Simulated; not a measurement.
# Dielectric response of Na2S (110) films

Wanted: ε of antifluorite Na2S (110) by finite fields on slabs, and the band edges against the vacuum where run.

Program: an electronic-structure code. Level of theory: plane-wave DFT, PBE, built-in PAW, in the first sound run; inputs show where later runs differ. Results are calculated unless marked as measured.

Most raw output is cut from this account.

### Step 1. The starting structure

The cell holds 12 atoms: 4 S and 8 Na. Its edges and angles: a = 4.624 Å, b = 6.540 Å, c = 24.937 Å, α = 90.0°, β = 90.0°, γ = 90.0°. It derives from Na2S (antifluorite Na2S). Vacuum lies along c.

### Step 2. Relaxing the slab, 12 atoms, units 4

The structure is relaxed first, because levels and dipoles at a surface follow the positions of the outer atoms.

Contents of input.yaml:

```yaml
crystal:
  lattice:
    - [4.62447835, 0.0, 0.0]
    - [0.0, 6.54, 0.0]
    - [0.0, 0.0, 24.9367175234]
  atoms:
    - { symbol: S, position: [0.5, 0.5, 0.3609135802] }
    - { symbol: Na, position: [0.0, 0.75, 0.3609135802] }
    - { symbol: Na, position: [0.0, 0.25, 0.3609135802] }
    - { symbol: S, position: [0.0, 0.0, 0.4536378601] }
    - { symbol: Na, position: [0.5, 0.25, 0.4536378601] }
    - { symbol: Na, position: [0.5, 0.75, 0.4536378601] }
    - { symbol: S, position: [0.5, 0.5, 0.5463621399] }
    - { symbol: Na, position: [0.0, 0.75, 0.5463621399] }
    - { symbol: Na, position: [0.0, 0.25, 0.5463621399] }
    - { symbol: S, position: [0.0, 0.0, 0.6390864198] }
    - { symbol: Na, position: [0.5, 0.25, 0.6390864198] }
    - { symbol: Na, position: [0.5, 0.75, 0.6390864198] }
kpoints:
  mp_grid: { grid: [6, 4, 1] }
hamiltonian:
  xc: pbe
scf:
  occupations: { method: fixed }
  convergence: { dr2_threshold: 1.0e-09 }
efield:
  axis: 3
  dipole_correction: true
  ramp_position: 0.97
  ramp_width: 0.06
relax:
  f_tol: 0.003
  max_steps: 100
output:
  eigenvalues: true
  write_potential: true
  write_density: true
  volumetric_format: npy
```

On the command line:

```sh
$ dft run input.yaml --threads 4 --pin off --max-ram 8192MiB --backend cpu --events-out ev --progress --plain --runs-dir out
```

Run time: 75 s. Hardware: 4 threads of Arm Neoverse V1, shared host; peak memory 1.6 GiB.

The steps of the relaxation:

| step | energy less that of the first step (eV) | largest force component (eV/Å) |
| --- | --- | --- |
| 1 | 0.0000 | 0.4954 |
| 2 | -0.1763 | 0.0679 |
| 3 | -0.1828 | 0.0249 |
| 4 | -0.1831 | 0.0032 |
| 5 | -0.1831 | 0.0002 |

The run keeps the 4 symmetry operations that it works with, so distortions that break them were not tested.

The atoms that moved most (Å):

| atom | dx | dy | dz | length |
| --- | --- | --- | --- | --- |
| Na11 | 0.000 | -0.139 | -0.049 | 0.147 |
| Na12 | 0.000 | 0.139 | -0.049 | 0.147 |
| Na3 | 0.000 | 0.139 | 0.049 | 0.147 |
| Na2 | 0.000 | -0.139 | 0.049 | 0.147 |
| S4 | 0.000 | 0.000 | -0.087 | 0.087 |
| S7 | 0.000 | 0.000 | 0.087 | 0.087 |
| S1 | 0.000 | 0.000 | 0.083 | 0.083 |
| S10 | 0.000 | 0.000 | -0.083 | 0.083 |

This step gave:

| Item | Value |
| --- | --- |
| gap on the k-mesh | 2.272 eV |
| dipole along the normal | 1.70e-8 e·Å |
| ionisation energy, upper face | 4.567 eV |
| electron affinity, upper face | 2.295 eV |

Running mean over 2.312 Å of the planar mean; the ramp of the sawtooth is left out. Electron's electrostatic potential energy less the highest filled level against z:

| z (Å) | electron's electrostatic potential energy less the highest filled level (eV) |
| --- | --- |
| 4 | 4.57 |
| 5 | 4.56 |
| 6 | 4.54 |
| 7 | 4.23 |
| 8 | 1.45 |
| 9 | -0.436 |
| 10 | -0.640 |
| 11 | -0.423 |
| 12 | -0.341 |
| 13 | -0.350 |
| 14 | -0.432 |
| 15 | -0.633 |
| 16 | -0.417 |
| 17 | 1.71 |
| 18 | 4.28 |
| 19 | 4.54 |
| 20 | 4.56 |
| 21 | 4.57 |

The relaxation took 5 steps and lowered the energy by 0.18 eV; the largest force on the free atoms ends at 1.6e-4 eV/Å.

The gap is 2.27 eV, with the valence edge 4.57 eV and the conduction edge 2.29 eV under the upper vacuum level.

### Step 3. Atoms held, 12 atoms, units 4, field 0.1 V/Å

A sawtooth potential applies the field, turning back in the middle of the vacuum. With the dipole correction the typed value is the field outside the slab. The induced dipole is small, so the SCF threshold is tight.

Contents of input.yaml:

```yaml
crystal:
  lattice:
    - [4.62447835, 0.0, 0.0]
    - [0.0, 6.54, 0.0]
    - [0.0, 0.0, 24.9367175234]
  atoms:
    - { symbol: S, position: [0.5, 0.5, 0.3642367846] }
    - { symbol: Na, position: [0.0, 0.7288072622, 0.3628628073] }
    - { symbol: Na, position: [0.0, 0.2711927378, 0.3628628073] }
    - { symbol: S, position: [0.0, 0.0, 0.4501662808] }
    - { symbol: Na, position: [0.5, 0.2506577642, 0.454140252] }
    - { symbol: Na, position: [0.5, 0.7493422358, 0.454140252] }
    - { symbol: S, position: [0.5, 0.5, 0.549833719] }
    - { symbol: Na, position: [0.0, 0.7506577646, 0.5458597483] }
    - { symbol: Na, position: [0.0, 0.2493422354, 0.5458597483] }
    - { symbol: S, position: [0.0, 0.0, 0.6357632156] }
    - { symbol: Na, position: [0.5, 0.2288072621, 0.6371371924] }
    - { symbol: Na, position: [0.5, 0.7711927379, 0.6371371924] }
kpoints:
  mp_grid: { grid: [6, 4, 1] }
hamiltonian:
  xc: pbe
scf:
  occupations: { method: fixed }
  convergence: { dr2_threshold: 1.0e-10 }
efield:
  axis: 3
  dipole_correction: true
  ramp_position: 0.9379
  ramp_width: 0.1242
  amplitude: 0.1
output:
  write_potential: true
  write_density: true
  volumetric_format: npy
```

It took 16 s on 4 threads; peak memory 1.5 GiB.

This step gave:

```yaml
gap_on_the_k_mesh: 2.161 eV
dipole_along_the_normal: 0.1243 e·Å
```

The dipole is 0.124 e·Å, and the gap on the mesh 2.161 eV.

### Step 4. Atoms held, 12 atoms, units 4, field -0.1 V/Å

input.yaml, as its differences from that of step 3:

```diff
@@ -30,3 +30,3 @@
   ramp_width: 0.1242
-  amplitude: 0.1
+  amplitude: -0.1
 output:
```

Wall time 16 s (4 threads); peak memory 1.5 GiB; 64 s of CPU time.

The dipole is -0.124 e·Å, and the gap on the mesh 2.161 eV.

### Step 5. Response with the atoms held, 12 atoms, units 4

This step: plane-wave DFT, PBE, built-in PAW; response to a field along the normal, atoms held.

The two fields give this film's response with the atoms held: the electronic part.

This step gave:

```yaml
equivalent_conductor_thickness_p_eps_0ae: 7.437 Å
distance_between_the_outer_atoms: 6.840 Å
thickness: 9.249 Å
```

Local field over the applied field, running mean. From the potentials at -0.1 and 0.1 V/Å; running mean over 2.312 Å, taken twice. Table of local field over applied field by z:

| z (Å) | local field over applied field |
| --- | --- |
| 4.5 | 0.993 |
| 5.0 | 0.983 |
| 5.5 | 0.963 |
| 6.0 | 0.924 |
| 6.5 | 0.858 |
| 7.0 | 0.763 |
| 7.5 | 0.645 |
| 8.0 | 0.516 |
| 8.5 | 0.396 |
| 9.0 | 0.304 |
| 9.5 | 0.247 |
| 10.0 | 0.225 |
| 10.5 | 0.232 |
| 11.0 | 0.253 |
| 11.5 | 0.276 |
| 12.0 | 0.295 |
| 12.5 | 0.301 |
| 13.0 | 0.293 |
| 13.5 | 0.274 |
| 14.0 | 0.250 |
| 14.5 | 0.230 |
| 15.0 | 0.226 |
| 15.5 | 0.252 |
| 16.0 | 0.314 |
| 16.5 | 0.410 |
| 17.0 | 0.532 |
| 17.5 | 0.661 |
| 18.0 | 0.777 |
| 18.5 | 0.868 |
| 19.0 | 0.930 |
| 19.5 | 0.966 |
| 20.0 | 0.985 |
| 20.5 | 0.994 |

The induced electron density oscillates, so the rows of the table below give means over windows of 1.52 Å about each position, cut where the curve ends. Its maxima inside the range that stand out by 2 % of the span (Å: e/Å³ per V/Å): 7.9: 0.00252, 11.5: -1.4e-4, 13.0: 5.5e-4, 14.4: 6.6e-4. Its minima: 10.5: -6.6e-4, 11.9: -5.5e-4, 13.4: 1.4e-4, 17.0: -0.00252.

Electrons, planar mean, per unit field. The induced electron density by z; means over each step:

| z (Å) | induced electron density (e/Å³ per V/Å) |
| --- | --- |
| 4.92 | 5.9e-5 |
| 6.44 | 6.6e-4 |
| 7.96 | 0.00201 |
| 9.48 | 2.4e-4 |
| 11.00 | -4.1e-4 |
| 12.52 | 2.3e-5 |
| 14.04 | 4.2e-4 |
| 15.56 | -3.3e-4 |
| 17.08 | -0.00203 |
| 18.60 | -5.8e-4 |
| 20.12 | -5.3e-5 |

By hand: between -0.1 and 0.1 V/Å the dipole changes by 0.2486 e·Å, a slope of 1.243 e·Å²/V. A perfect conductor of thickness t has p = ε₀AEt, so t = 180.95 × 1.243 / 30.244 = 7.44 Å (e/ε₀ = 180.95 V·Å, A in Å²).

The induced dipole is that of a conductor 7.44 Å thick.

### Step 6. Relaxing in the field, 12 atoms, field 0.05 V/Å

This step: plane-wave DFT, PBE, built-in PAW.

Now the atoms may follow the field. A weak field makes forces of meV/Å to tens of meV/Å, so the force tolerance is set well below the usual one.

input.yaml, as its differences from that of step 4:

```diff
@@ -30,3 +30,6 @@
   ramp_width: 0.1242
-  amplitude: -0.1
+  amplitude: 0.05
+relax:
+  f_tol: 0.0006
+  max_steps: 70
 output:
```

It took 37 s on 4 threads; peak memory 1.4 GiB.

The steps of the relaxation:

| step | energy less that of the first step (eV) | largest force component (eV/Å) |
| --- | --- | --- |
| 1 | 0.0000 | 0.0281 |
| 2 | -0.0003 | 0.0043 |
| 3 | -0.0004 | 0.0007 |
| 4 | -0.0004 | 0.0001 |

The run keeps the 4 symmetry operations that it works with, so distortions that break them were not tested.

The relaxed structure:

```xyz
12
Lattice="4.6245 0.0000 0.0000 0.0000 6.5400 0.0000 0.0000 0.0000 24.9367" Properties=species:S:1:pos:R:3
S     2.3122    3.2700    9.0771
Na    0.0000    4.7664    9.0521
Na    0.0000    1.7736    9.0521
S     0.0000    0.0000   11.2226
Na    2.3122    1.6397   11.3256
Na    2.3122    4.9003   11.3256
S     2.3122    3.2700   13.7081
Na    0.0000    4.9089   13.6127
Na    0.0000    1.6311   13.6127
S     0.0000    0.0000   15.8482
Na    2.3122    1.4965   15.8918
Na    2.3122    5.0435   15.8918
```

Numbers from this step:

```
gap on the k-mesh       : 2.249 eV
dipole along the normal : 0.07640 e·Å
```

The relaxation took 4 steps and lowered the energy by 3.6e-4 eV; the largest force on the free atoms ends at 1.2e-4 eV/Å.

The dipole is 0.0764 e·Å, and the gap on the mesh 2.249 eV.

### Step 7. Field on, atoms free, 12 atoms, field -0.05 V/Å

The opposite sign, again from the field-free geometry; the difference of the two cancels what relaxes without a field.

input.yaml, as its differences from that of step 6:

```diff
@@ -30,3 +30,3 @@
   ramp_width: 0.1242
-  amplitude: 0.05
+  amplitude: -0.05
 relax:
```

Elapsed: 37 s, on 4 threads; peak memory 1.4 GiB.

Step by step:

| step | energy less that of the first step (eV) | largest force component (eV/Å) |
| --- | --- | --- |
| 1 | 0.0000 | 0.0281 |
| 2 | -0.0003 | 0.0043 |
| 3 | -0.0004 | 0.0007 |
| 4 | -0.0004 | 0.0001 |

The run keeps the 4 symmetry operations that it works with, so distortions that break them were not tested.

The relaxation took 4 steps and lowered the energy by 3.6e-4 eV; the largest force on the free atoms ends at 1.2e-4 eV/Å.

The dipole is -0.0764 e·Å, and the gap on the mesh 2.249 eV.

### Step 8. Response with the atoms relaxed, 12 atoms, units 4

This step: plane-wave DFT, PBE, built-in PAW; response to a field along the normal, atoms relaxed.

The two relaxed runs give the static response.

Numbers from this step:

| Item | Value |
| --- | --- |
| equivalent conductor thickness p/(ε₀AE) | 9.142 Å |

Local field over the applied field, running mean. From the potentials at -0.05 and 0.05 V/Å; running mean over 2.312 Å, taken twice. The local field over applied field by z:

z (Å), local field over applied field and a bar:
```
        5      0.984 ##############################
        6      0.903 ###########################
        7      0.688 ####################
        8      0.353 ##########
        9      0.061 
       10      0.052 
       11      0.149 ###
       12      0.181 ####
       13      0.179 ####
       14      0.141 ###
       15      0.053 
       16      0.076 #
       17      0.375 ##########
       18      0.711 #####################
       19      0.913 ############################
       20      0.985 ##############################
```

The induced dipole is that of a conductor 9.14 Å thick.

### Step 9. Relaxation, 18 atoms, units 6

This step: plane-wave DFT, PBE, built-in PAW.

System of this step: Na2S (110), 6 units. The cell holds 18 atoms: 6 S and 12 Na. Its edges and angles: a = 4.624 Å, b = 6.540 Å, c = 29.561 Å, α = 90.0°, β = 90.0°, γ = 90.0°. It derives from Na2S (antifluorite Na2S). Vacuum lies along c.

The next thickness, treated alike, so that differences show the interior and the faces cancel.

Contents of input.yaml:

```yaml
crystal:
  lattice:
    - [4.62447835, 0.0, 0.0]
    - [0.0, 6.54, 0.0]
    - [0.0, 0.0, 29.5611958724]
  atoms:
    - { symbol: S, position: [0.5, 0.5, 0.304453177] }
    - { symbol: Na, position: [0.0, 0.75, 0.304453177] }
    - { symbol: Na, position: [0.0, 0.25, 0.304453177] }
    - { symbol: S, position: [0.0, 0.0, 0.3826719062] }
    - { symbol: Na, position: [0.5, 0.25, 0.3826719062] }
    - { symbol: Na, position: [0.5, 0.75, 0.3826719062] }
    - { symbol: S, position: [0.5, 0.5, 0.4608906354] }
    - { symbol: Na, position: [0.0, 0.75, 0.4608906354] }
    - { symbol: Na, position: [0.0, 0.25, 0.4608906354] }
    - { symbol: S, position: [0.0, 0.0, 0.5391093646] }
    - { symbol: Na, position: [0.5, 0.25, 0.5391093646] }
    - { symbol: Na, position: [0.5, 0.75, 0.5391093646] }
    - { symbol: S, position: [0.5, 0.5, 0.6173280938] }
    - { symbol: Na, position: [0.0, 0.75, 0.6173280938] }
    - { symbol: Na, position: [0.0, 0.25, 0.6173280938] }
    - { symbol: S, position: [0.0, 0.0, 0.695546823] }
    - { symbol: Na, position: [0.5, 0.25, 0.695546823] }
    - { symbol: Na, position: [0.5, 0.75, 0.695546823] }
kpoints:
  mp_grid: { grid: [6, 4, 1] }
hamiltonian:
  xc: pbe
scf:
  occupations: { method: fixed }
  convergence: { dr2_threshold: 1.0e-09 }
efield:
  axis: 3
  dipole_correction: true
  ramp_position: 0.97
  ramp_width: 0.06
relax:
  f_tol: 0.003
  max_steps: 100
output:
  eigenvalues: true
  write_potential: true
  write_density: true
  volumetric_format: npy
  elf: true
```

It took 2.2 min on 4 threads; peak memory 2.2 GiB; 8.7 min of CPU time.

The steps of the relaxation:

| step | energy less that of the first step (eV) | largest force component (eV/Å) |
| --- | --- | --- |
| 1 | 0.0000 | 0.5048 |
| 2 | -0.1714 | 0.0845 |
| 3 | -0.1787 | 0.0260 |
| 4 | -0.1790 | 0.0049 |
| 5 | -0.1790 | 0.0027 |

The run keeps the 4 symmetry operations that it works with, so distortions that break them were not tested.

The atoms that moved most (Å):

| atom | dx | dy | dz | length |
| --- | --- | --- | --- | --- |
| Na18 | 0.000 | 0.139 | -0.034 | 0.143 |
| Na17 | 0.000 | -0.139 | -0.034 | 0.143 |
| Na2 | 0.000 | -0.139 | 0.034 | 0.143 |
| Na3 | 0.000 | 0.139 | 0.034 | 0.143 |
| S13 | 0.000 | 0.000 | 0.085 | 0.085 |
| S4 | 0.000 | 0.000 | -0.085 | 0.085 |
| S1 | 0.000 | 0.000 | 0.053 | 0.053 |
| S16 | 0.000 | 0.000 | -0.053 | 0.053 |

The relaxation took 5 steps and lowered the energy by 0.18 eV; the largest force on the free atoms ends at 0.0027 eV/Å.

The gap is 2.24 eV, with the valence edge 4.58 eV and the conduction edge 2.34 eV under the upper vacuum level.

### Step 10. Single point, 18 atoms, units 6, field 0.1 V/Å

Contents of input.yaml:

```yaml
crystal:
  lattice:
    - [4.62447835, 0.0, 0.0]
    - [0.0, 6.54, 0.0]
    - [0.0, 0.0, 29.5611958724]
  atoms:
    - { symbol: S, position: [0.5, 0.5, 0.3062547589] }
    - { symbol: Na, position: [0.0, 0.7287511304, 0.3055888559] }
    - { symbol: Na, position: [0.0, 0.2712488696, 0.3055888559] }
    - { symbol: S, position: [0.0, 0.0, 0.3798088182] }
    - { symbol: Na, position: [0.5, 0.2512351195, 0.3822888123] }
    - { symbol: Na, position: [0.5, 0.7487648805, 0.3822888123] }
    - { symbol: S, position: [0.5, 0.5, 0.4616376041] }
    - { symbol: Na, position: [0.0, 0.7500695517, 0.4602581986] }
    - { symbol: Na, position: [0.0, 0.2499304483, 0.4602581986] }
    - { symbol: S, position: [0.0, 0.0, 0.538362397] }
    - { symbol: Na, position: [0.5, 0.2500695518, 0.5397418] }
    - { symbol: Na, position: [0.5, 0.7499304482, 0.5397418] }
    - { symbol: S, position: [0.5, 0.5, 0.6201911838] }
    - { symbol: Na, position: [0.0, 0.7512351207, 0.6177111873] }
    - { symbol: Na, position: [0.0, 0.2487648793, 0.6177111873] }
    - { symbol: S, position: [0.0, 0.0, 0.6937452436] }
    - { symbol: Na, position: [0.5, 0.2287511301, 0.6944111431] }
    - { symbol: Na, position: [0.5, 0.7712488699, 0.6944111431] }
kpoints:
  mp_grid: { grid: [6, 4, 1] }
hamiltonian:
  xc: pbe
scf:
  occupations: { method: fixed }
  convergence: { dr2_threshold: 1.0e-10 }
efield:
  axis: 3
  dipole_correction: true
  ramp_position: 0.9481
  ramp_width: 0.1038
  amplitude: 0.1
output:
  write_potential: true
  write_density: true
  volumetric_format: npy
```

The job ended after 34 s (4 threads; peak memory 2.3 GiB; 2.2 min of CPU time).

The dipole is 0.180 e·Å, and the gap on the mesh 2.028 eV.

### Step 11. Single point, 18 atoms, units 6, field -0.1 V/Å

input.yaml, as its differences from that of step 10:

```diff
@@ -36,3 +36,3 @@
   ramp_width: 0.1038
-  amplitude: 0.1
+  amplitude: -0.1
 output:
```

The job ended after 34 s (4 threads; peak memory 2.3 GiB).

The dipole is -0.180 e·Å, and the gap on the mesh 2.028 eV.

### Step 12. Response with the atoms held, 18 atoms, units 6

This step: plane-wave DFT, PBE, built-in PAW; response to a field along the normal, atoms held.

Local field over the applied field, running mean. From the potentials at -0.1 and 0.1 V/Å; running mean over 2.312 Å, taken twice. Table of local field over applied field by z:

z (Å), local field over applied field and a bar from the least value:
```
      4.5      0.992 ##############################
      5.0      0.983 ##############################
      5.5      0.961 #############################
      6.0      0.921 ###########################
      6.5      0.854 #########################
      7.0      0.758 #####################
      7.5      0.639 ################
      8.0      0.511 ###########
      8.5      0.394 ######
      9.0      0.304 ###
      9.5      0.250 #
     10.0      0.231 
     10.5      0.238 
     11.0      0.257 #
     11.5      0.276 ##
     12.0      0.290 ##
     12.5      0.296 ###
     13.0      0.293 ##
     13.5      0.287 ##
     14.0      0.280 ##
     14.5      0.275 ##
     15.0      0.275 ##
     15.5      0.279 ##
     16.0      0.286 ##
     16.5      0.292 ##
     17.0      0.296 ###
     17.5      0.291 ##
     18.0      0.278 ##
     18.5      0.259 #
     19.0      0.240 
     19.5      0.230 
     20.0      0.246 #
     20.5      0.296 ###
     21.0      0.381 ######
     21.5      0.496 ##########
     22.0      0.624 ###############
     22.5      0.745 ####################
     23.0      0.843 ########################
     23.5      0.915 ###########################
     24.0      0.958 #############################
     24.5      0.981 ##############################
     25.0      0.992 ##############################
```

The induced dipole is that of a conductor 10.76 Å thick.

(Part 1 of 3 ends here.)

[Logs are printed without paths, hosts, clocks, repeated set-up lines and the standing remarks that a program may print on its own settings, such as how far it seeks lower states.]

[Hosts, paths, dates, database ids (printed as entryN), source tags and the programs' standing remarks are cut or masked in the printed files.]

[Maps of the electrostatic potential energy from the program leave out the sawtooth potential of an applied field or a dipole correction, so their vacuum need not be flat; planar profiles and work functions include it.]
